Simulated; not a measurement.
## Lattice dynamics of Ta2CF2 monolayer

The cell holds 5 atoms: 1 C, 2 Ta and 2 F. Cell: a = 3.166 Å, b = 3.166 Å, c = 33.200 Å, α = 90.0°, β = 90.0°, γ = 120.0°. Vacuum lies along c.

```xyz
5
Lattice="3.1663 0.0000 0.0000 -1.5832 2.7421 0.0000 0.0000 0.0000 33.2000" Properties=species:S:1:pos:R:3
C     0.0000    0.0000   10.0000
Ta    0.0000    1.8281   11.0888
Ta    1.5832    0.9140    8.9112
F     1.5832    0.9140   12.4741
F     0.0000    1.8281    7.5259
```

```yaml
method: DFT PBEsol, scalar-relativistic, plane waves, PAW
program: unnamed code
settings_of_one_run: cutoff 420 eV, 20×20×1 k-mesh, 4×4×1 q-mesh, Methfessel-Paxton occupations, smearing width 0.15 eV
cost: 5 runs, 23 min in all on 8 threads of Arm Neoverse V2, shared host (the runs of this entry)
notes: Values taken over the cell’s volume include its vacuum. The program’s warnings: eigensolver not converged, symmetry narrowed by fft grid and vibrations at or below zero. With no gap, or one that is small against the smearing, the frequencies hang on the k mesh and the smearing, most of all near Kohn anomalies. In a sheet or slab the interpolated bending branch near Γ is rough, since the rotational sum rule isn’t imposed. Spin-orbit coupling is left out, which can matter for the heavy elements here. A phonon run warned that its eigensolver left some bands unconverged in a pass. The starting cell was built on a prototype and not taken from a measurement. These are harmonic frequencies at zero temperature: anharmonic shifts, linewidths and thermal expansion are left out.
space_group_after_relaxation_within_0p01_a: P-3m1
area_per_atom: 1.74 Å²
electronic_character: no gap on this mesh
highest_optical_mode_at_the_zone_centre_no_lo_to_term: 792 cm⁻¹
lowest_optical_zone_centre_mode: 156 cm⁻¹
lowest_mode_on_the_q_mesh_acoustic_modes_at_gamma_apart: -82.0 cm⁻¹
highest_frequency_on_the_path_or_at_a_solved_wavevector: 792 cm⁻¹
imaginary_modes_on_the_4x4x1_q_mesh: yes
```

Modes are clearly imaginary (beyond 10i cm⁻¹) at 2 of the 4 irreducible wavevectors, most at q = (0, -0.5, 0) (82.0i cm⁻¹), so this structure is not a minimum of the energy. The optical modes at Γ span 156 to 792 cm⁻¹.

[Logs are printed without paths, hosts, clocks, repeated set-up lines and the standing remarks that a program may print on its own settings, such as how far it seeks lower states.]

[Hosts, paths, dates, database ids (printed as entryN), source tags and the programs' standing remarks are cut or masked in the printed files.]
